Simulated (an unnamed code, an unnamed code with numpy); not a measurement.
# AlGa3N4 (alloy, x = 0.75, one random ordering in a cell of 16 atoms, cell built by hand): Seebeck coefficient, 900 K against p-type doping, fitted and tested on a withheld row

The structure was built from a prototype and need not be the compound's stable phase.

System: AlGa3N4 (alloy, x = 0.75, one random ordering in a cell of 16 atoms, cell built by hand), 3 Ga, 1 Al and 4 N in the cell, space group Amm2. Cell as run: a = 3.159, b = 5.468, c = 5.468 Å, angles 70.6, 90.0, 90.0°, 8 atoms.

Method: DFT r2SCAN, scalar-relativistic, plane waves, PAW; PAW set soft_1 (unnamed code). Settings shared by all rows: cutoff 600 eV. At 300 K and 1e18 cm⁻³ the holes give a Lorenz number of 2.50e-8 V²/K², against 1.86e-8 for one parabolic band: non-parabolic or further bands raise it, and so does an edge that the interpolation resolves poorly, so the value is rough. Semilocal functionals usually give gaps that are too small, and light masses that are too light along with them. Spin–orbit coupling is left out, which can shift and split bands of the heavier elements.

Boltzmann transport in rigid bands with a constant relaxation time, without phonon drag. Mean of the diagonal.

Results; the value marked ? is withheld:

| p-type doping (cm⁻³) | Seebeck coefficient, 900 K (μV/K) |
| --- | --- |
| 1.000e17 | 993.4 |
| 1.000e18 | 795.0 |
| 3.000e18 | 700.4 |
| 1.000e19 | 596.7 |
| 3.000e19 | ? |
| 1.000e20 | 399.1 |
| 3.000e20 | 306.0 |
| 1.000e21 | 206.9 |

What Seebeck coefficient, 900 K should the row at p-type doping = 3.000e19 cm⁻³ hold? Fit a suitable law to the other rows.

**Law.** For a non-degenerate semiconductor the Seebeck coefficient moves by (k/e) ln 10 = 198 μV/K for each decade of carriers, a straight line in log10 n. Only rows with |S| over 200 μV/K (a picked bound, near the onset of degeneracy) and past any maximum of |S| are used. In symbols, S = c0 + c1 log10 n, with Seebeck coefficient, 900 K in μV/K.

**Fit.** Least squares on 7 rows: the means are 19.1363 for log10 n and 571.071 for the value; the sums about the means are Sxx = 12.325 and Sxy = -2428.05. So c1 = Sxy/Sxx = -197.001 and c0 = 571.071 − c1 × 19.1363 = 4340.94.

```csv
p-type doping (cm⁻³),log10 n,computed,fit,computed − fit
1.000e17,17,993.4,991.92,1.48
1.000e18,18,795.0,794.92,0.08
3.000e18,18.477,700.4,700.95,-0.55
1.000e19,19,596.7,597.92,-1.22
1.000e20,20,399.1,400.92,-1.82
3.000e20,20.477,306.0,306.95,-0.95
1.000e21,21,206.9,203.92,2.98
```

The slope is -197 μV/K a decade, 99 % of the non-degenerate 198.

**Prediction.** At p-type doping = 3.000e19 cm⁻³, log10 n = 19.477, so the law predicts 503.95 μV/K. The computed value is 502.2 μV/K, 1.75 below the prediction (0.3 % of it). The row lies between fitted rows, so this is an interpolation. The miss is about equal to the rms residual of the fit, 1.56.

Wall times in the study that this comes from, which may hold more runs than are used here (unnamed code, r2SCAN, AlGa3N4, 8 atoms, k-mesh 6×4×4, cutoff 600 eV), all on 4 threads of Intel Xeon at 2.50GHz (Skylake/Cascade Lake), shared host:

| run | dense mesh | runs | wall time |
| --- | --- | --- | --- |
| SCF | – | 1 | 26 s |
| cell relaxation | – | 3 | 68 to 94 s each |
| SCF, dense-mesh levels and bands, from a saved state | 14×8×8 | 1 | 65 s |
| SCF and states at listed k-points, from a saved state | – | 1 | 38 s |

Each time is that of one step. Some steps read the files of earlier runs, which need not all be listed here.

[Launcher and loader lines and one remark on files are left out of these logs.]

[Logs are printed without paths, hosts, clocks, repeated set-up lines and the standing remarks that a program may print on its own settings, such as how far it seeks lower states.]

[Hosts, paths, dates, database ids (printed as entryN), source tags and the programs' standing remarks are cut or masked in the printed files.]
